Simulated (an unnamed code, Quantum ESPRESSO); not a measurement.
# 1T-ZrSSe, 2 layers, AA stacking: the dipole at a withheld member of a series

**Set-up.** Quantum ESPRESSO 7.5, PBE, GBRV ultrasoft. Cell and atoms are relaxed without a field with a D3(BJ) correction and then held. Sawtooth field with dipole correction, 17 Å of vacuum in the starting cell, Fermi-Dirac smearing of 0.002 Ry; bands along a path at each field. The series steps the field along the normal.

| field along the normal | dipole (e Å) |
| --- | --- |
| 0 V/Å | 0.002 |
| 0.05 V/Å | 0.035 |
| 0.1 V/Å | 0.068 |
| 0.2 V/Å | 0.134 |
| 0.3 V/Å | 0.200 |

One more run was made and is withheld. What is the dipole at 0.4 V/Å?

**Fit.** The rows at 0.2 V/Å and 0.3 V/Å give a slope of (0.200 − (0.134))/(0.3 − (0.2)) = 0.66, so a straight line gives 0.266 e Å. A parabola through these and the row at 0.1 V/Å gives 0.266 e Å.

What the calculation gave: 0.267 e Å. The line misses by −0.001 and the parabola by −0.001 e Å. Both misses are under 5 % of the step from the nearer row.

Caveats: Ions are held; semilocal gaps are too small; in strong fields empty levels can belong to the vacuum; one stacking. Members without a usable value, or on the other side of zero field or charge, are not listed.

Measured cost of this study's runs, whether or not they are used above (PBE, ZrSeS, 6 atoms), all on 4 MPI ranks of Arm Neoverse V2, shared host:

| program | run | k-mesh | cutoff | runs | wall time |
| --- | --- | --- | --- | --- | --- |
| Quantum ESPRESSO's pw.x | SCF | 12×12×1 | 40 Ry | 11 | 2.2 to 4.8 min each |
| Quantum ESPRESSO's pp.x | post-processing | – | – | 11 | 1.1 s each |
| Quantum ESPRESSO's pw.x | bands at fixed density | – | 40 Ry | 11 | 53 to 59 s each |

Each time is that of one step. Some steps read the files of earlier runs, which need not all be listed here.
